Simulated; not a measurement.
# Scatterers in a linear Hf chain, part 5 of 5

Which defect blocks the current most, and in which spin?

DFT PBE, plane waves, PAW; relaxation of a chain's period (the session's first sound run).

So far, conductance of the junction (G₀): step 5 (the open system, 13 atoms, defect C set into the chain) 1.49; step 8 (transmission between the leads, 12 atoms, defect one Hf replaced by Cd) 1.38.

### 10. Relaxing the junction, 14 atoms, defect NO placed at the side, top site

This step: DFT PBE, plane waves, PAW; relaxation of a junction in a chain, ends held.

System of this step: linear Hf chain, NO placed at the side, top site. The cell holds 14 atoms: 12 Hf, 1 N and 1 O. Its edges and angles: a = 7.500 Å, b = 7.500 Å, c = 31.203 Å, α = 90.0°, β = 90.0°, γ = 90.0°. Regions: held atoms, 7 atoms (7 Hf); free atoms, 7 atoms (5 Hf, 1 N and 1 O). Vacuum lies along a and b. The structure's axis is c.

7 atoms at the defect are free to relax, while 7 stay where the perfect chain has them, so that the ends still repeat as a lead.

File input.yaml:

```yaml
crystal:
  lattice:
    - [7.5, 0.0, 0.0]
    - [0.0, 7.5, 0.0]
    - [0.0, 0.0, 31.2029100335]
  atoms:
    - { symbol: Hf, position: [0.5, 0.5, 0.0], spin: 0.17 }
    - { symbol: Hf, position: [0.5, 0.5, 0.083333333], spin: 0.17 }
    - { symbol: Hf, position: [0.5, 0.5, 0.166666667], spin: 0.17 }
    - { symbol: Hf, position: [0.5, 0.5, 0.25], spin: 0.17 }
    - { symbol: Hf, position: [0.5, 0.5, 0.333333333], spin: 0.17 }
    - { symbol: Hf, position: [0.5, 0.5, 0.416666667], spin: 0.17 }
    - { symbol: Hf, position: [0.5, 0.5, 0.5], spin: 0.17 }
    - { symbol: Hf, position: [0.5, 0.5, 0.583333333], spin: 0.17 }
    - { symbol: Hf, position: [0.5, 0.5, 0.666666667], spin: 0.17 }
    - { symbol: Hf, position: [0.5, 0.5, 0.75], spin: 0.17 }
    - { symbol: Hf, position: [0.5, 0.5, 0.833333333], spin: 0.17 }
    - { symbol: Hf, position: [0.5, 0.5, 0.916666667], spin: 0.17 }
    - { symbol: "N", position: [0.5, 0.81816, 0.5], spin: 0.3 }
    - { symbol: O, position: [0.5, 0.97416, 0.516024146], spin: 0.3 }
magnetization:
  spin_polarized: true
kpoints:
  mp_grid: { grid: [1, 1, 2] }
scf:
  occupations: { method: fermi_dirac, width: 0.05 }
hamiltonian:
  xc: pbe
relax:
  constraints: [{ sites: [0, 1, 2, 3, 9, 10, 11] }]
  f_tol: 0.03
  max_steps: 40
```

Command:

```
$ dft run input.yaml --threads 4 --pin off --max-ram 8192MiB --backend cpu --events-out ev --progress --plain --runs-dir out
```

Numbers of over 12 decimals in the logs are rounded to 6 here.

Log:

```text
Engine: dft, aarch64-unknown-linux-gnu
Pseudopotentials: kind: paw
Pseudopotential: Hf, paw, valence charge 26, recommended cutoff 420 eV (normal), Hf.paw
Pseudopotential: N, paw, valence charge 5, recommended cutoff 420 eV (normal), N.paw
Pseudopotential: O, paw, valence charge 6, recommended cutoff 420 eV (normal), O.paw
Functional definition: PBE
  parameter kappa = 0.804
  parameter beta = 0.066725
  exchange = pbe_x(kappa = kappa, mu = beta*pi^2/3)
  correlation = pbe_c(beta = beta)
Crystal: 14 atoms, lattice volume = 1755.164 Å³
Basis set: ecut = 420 eV, 34361 PW (Γ), exchange–correlation on 108×108×432 points (8 copies of the dense FFT grid, shifted against one another)
Bands: 196, of which v1, the nominal top of the filled ones, is band 162 counted from 1 (161 counted from 0)
Symmetry: 2 space group operations
Space group: Pm (ITA 6), of the structure as read, at distance tolerance 1.2e-4 Å
Magnetic group: BNS 6.18 (UNI 25), of the structure as read, at distance tolerance 1.2e-4 Å
k-points: 2
Non-local potential: Hf, projectors of the file, l = 0: 3, l = 1: 2, l = 2: 2, l = 3: 3
Non-local potential: N, projectors of the file, l = 0: 2, l = 1: 2, l = 2: 1
Non-local potential: O, projectors of the file, l = 0: 2, l = 1: 2, l = 2: 1
PAW form: soft (Blöchl's): semilocal exchange-correlation on the pseudo side does not see the compensation charge
PAW one-centre angular grid: Hf, 590 points (default); XC on 64 Gauss nodes
PAW one-centre angular grid: N, 110 points (default); XC on 64 Gauss nodes
PAW one-centre angular grid: O, 110 points (default); XC on 64 Gauss nodes
Initial density: superposition of atomic densities (neutral atoms: chi_scale 0, normalization atom)
Starting moments: Σ|m| = 2.64 μB on 14 of 14 sites
Initial wavefunctions: pseudopotential atomic-orbital guess
Functional: x = pbe(κ = 0.804, μ = 0.219515), c = pbe(β = 0.066725)
SCF iter   1: F=—  HF=-189551.017522 eV  |F-HF|=—  |Δ(HF+E_count)|=         —  Δρ=1.52e-2 (↑1.52e-2 ↓1.51e-2)  dr2=2.70e1  dr2_m=4.97e-2  M=1.516 μB ∫|m|=1.520 μB  β_m=0.30  ethr=3.10e-3  ⟨swp⟩=7.0  Hψ=2998  notcnv=0
Mixer restart at iter 1: flushing history
preconditioner: auto → LDOS  [metal: Δε(μ)=0.043 eV  Ē_g=11.385 eV  σ=0.050 eV  W_gap=0.21  n_scr=280 (ndim 8)  ℏωp=13.3 eV  f_vac=0.628  D(μ)=19.40/eV (n_scr^D=86)]
spin=Collinear: LDOS preconditioning applied to the charge; magnetization (m = ρ↑ − ρ↓) channel mixes plain (no charge-response kernel on spin).
SCF iter   2: F=—  HF=-189552.804106 eV  |F-HF|=—  |Δ(HF+E_count)|=    1.79e0  Δρ=9.67e-3 (↑9.53e-3 ↓9.67e-3)  dr2=1.10e1  dr2_m=2.87e-2  M=1.552 μB ∫|m|=1.557 μB  β_m=0.55  ethr=3.10e-3  ⟨swp⟩=2.2  Hψ=1489  notcnv=0  defer=4
[...]
SCF iter  13: F=—  HF=-189556.091911 eV  |F-HF|=—  |Δ(HF+E_count)|=   6.81e-5  Δρ=1.65e-5 (↑1.61e-5 ↓1.65e-5)  dr2=1.01e-5  dr2_m=3.47e-6  M=1.591 μB ∫|m|=2.195 μB  β_m=0.96  ethr=3.77e-9  ⟨swp⟩=3.2  Hψ=1623  notcnv=0  defer=1
SCF iter  14: F=—  HF=-189556.091938 eV  |F-HF|=—  |Δ(HF+E_count)|=   2.69e-5  Δρ=1.33e-5 (↑1.33e-5 ↓1.16e-5)  dr2=7.98e-6  dr2_m=1.85e-6  M=1.601 μB ∫|m|=2.213 μB  β_m=0.91  ethr=3.13e-9  ⟨swp⟩=3.2  Hψ=1582  notcnv=0  defer=1
SCF iter  15: F=—  HF=-189556.091959 eV  |F-HF|=—  |Δ(HF+E_count)|=   2.07e-5  Δρ=9.74e-6 (↑8.05e-6 ↓9.74e-6)  dr2=2.45e-5  dr2_m=7.98e-7  M=1.613 μB ∫|m|=2.236 μB  β_m=0.90  ethr=2.47e-9  ⟨swp⟩=3.2  Hψ=1607  notcnv=0  defer=1
SCF iter  16: F=—  HF=-189556.091964 eV  |F-HF|=—  |Δ(HF+E_count)|=   5.73e-6  Δρ=5.59e-6 (↑5.51e-6 ↓5.59e-6)  dr2=3.30e-6  dr2_m=3.58e-7  M=1.617 μB ∫|m|=2.246 μB  β_m=0.95  ethr=2.47e-9  ⟨swp⟩=3.5  Hψ=2973  notcnv=0
SCF iter  17: F=-189556.091967 eV  HF=-189556.091968 eV  |F-HF|=8.46e-7  |Δ(HF+E_count)|=   3.51e-6  Δρ=4.43e-6 (↑4.43e-6 ↓4.21e-6)  dr2=7.59e-7  dr2_m=1.98e-7  M=1.619 μB ∫|m|=2.250 μB  ethr=1.02e-9  ⟨swp⟩=4.5  Hψ=2331  notcnv=0
SCF 1 converged in 17 iterations: F = -189556.091967 eV  dr2 = 7.59e-7
[... from here on, the SCF cycles and remarks between the steps are left out, and one step in 5 is shown ...]
relax step   1: F+E_penalty+E_count = -189556.09196707 eV  Δ(F+E_penalty+E_count) = +0.000e0 eV  max|allowed force component| = 3.341e0 eV/Å  Δτ_max = 0.0000 Å  (17 SCF iters, dr2 threshold 2.25e-5 eV, accepted)
relax step   2: F+E_penalty+E_count = -189557.20673885 eV  Δ(F+E_penalty+E_count) = -1.115e0 eV  max|allowed force component| = 2.409e0 eV/Å  Δτ_max = 0.1949 Å  (17 SCF iters, dr2 threshold 1.00e-4 eV, accepted)
relax step   5: F+E_penalty+E_count = -189557.57880553 eV  Δ(F+E_penalty+E_count) = -1.260e-1 eV  max|allowed force component| = 8.720e-1 eV/Å  Δτ_max = 0.0972 Å  (9 SCF iters, dr2 threshold 1.00e-4 eV, accepted)
relax step  10: F+E_penalty+E_count = -189558.72057461 eV  Δ(F+E_penalty+E_count) = -3.414e-1 eV  max|allowed force component| = 1.249e0 eV/Å  Δτ_max = 0.1948 Å  (58 SCF iters, accepted)
relax step  15: F+E_penalty+E_count = -189559.99918276 eV  Δ(F+E_penalty+E_count) = +5.464e-2 eV  max|allowed force component| = 1.664e0 eV/Å  Δτ_max = 0.1999 Å  (67 SCF iters, rejected (line search))
relax step  20: F+E_penalty+E_count = -189562.64391832 eV  Δ(F+E_penalty+E_count) = -7.044e-1 eV  max|allowed force component| = 1.499e0 eV/Å  Δτ_max = 0.1950 Å  (68 SCF iters, accepted)
relax step  25: F+E_penalty+E_count = -189564.51208014 eV  Δ(F+E_penalty+E_count) = -3.926e-1 eV  max|allowed force component| = 9.816e-1 eV/Å  Δτ_max = 0.1950 Å  (23 SCF iters, accepted)
relax step  28: F+E_penalty+E_count = -189565.25717858 eV  Δ(F+E_penalty+E_count) = -1.133e-1 eV  max|allowed force component| = 7.567e-1 eV/Å  Δτ_max = 0.1933 Å  (32 SCF iters, accepted)
[...]
spin=Collinear: LDOS preconditioning applied to the charge; magnetization (m = ρ↑ − ρ↓) channel mixes plain (no charge-response kernel on spin).
[...]
iteration 56: the SCF's residuals had fallen too slowly under its mixing. It goes on by minimising its free energy, and can end on another state than longer mixing would; under `scf.algorithm: density_mixing` no SCF does so, but by `scf.convergence.dm_fallback`
[...]
[key lines of the parts left out:]
The SCF converged. Along the directions that its mixing steps explored, a Ritz value of the dielectric operator 1 − χ₀K read negative at each of the l
```

Run time: 1.5 h. Hardware: 4 threads of Arm Neoverse V1, shared host; peak memory 6.5 GiB.

The run was cut off at its time limit.

### 11. Summary of results

| Property | Result |
| --- | --- |
| conductance of the perfect wire | 4.49 G₀ |
| conductance, C set into the chain | 1.49 G₀ |
| thermopower, C set into the chain | -0.0365 μV/K |
| conductance, one Hf replaced by Cd | 1.38 G₀ |
| thermopower, one Hf replaced by Cd | -2.14 μV/K |

In words: The lowest conductance comes with one Hf replaced by Cd (1.38 G₀) and the highest with C set into the chain (1.49 G₀); the error terms are large enough to blur that order. With C set into the chain, 33 % of the conductance of that run's own lead (4.48 G₀) is left. With one Hf replaced by Cd, 32 % of the conductance of that run's own lead (4.27 G₀) is left. Transport is coherent and elastic here: the atoms are frozen, so scattering by vibrations plays no part. The free region is short: held atoms still bear up to 1.9 eV/Å after a relaxation. Spin-orbit coupling is left out, which matters for the bands of heavy atoms. No search over magnetic orders was made; another may lie lower. In 2 runs the program finds the step of the lead's Hamiltonian too large, so longer leads may change the transmission. One term of the program's error estimate for a conductance, of a junction or of the perfect wire, reaches 15 % in this session. For the perfect chain only parallel moments were started; its antiparallel and spiral orders were not tested. The lead's cell of one atom keeps the chain straight and evenly spaced; a zigzag or dimerised form may lie lower.

[Logs are printed without paths, hosts, clocks, repeated set-up lines and the standing remarks that a program may print on its own settings, such as how far it seeks lower states.]

[Hosts, paths, dates, database ids (printed as entryN), source tags and the programs' standing remarks are cut or masked in the printed files.]
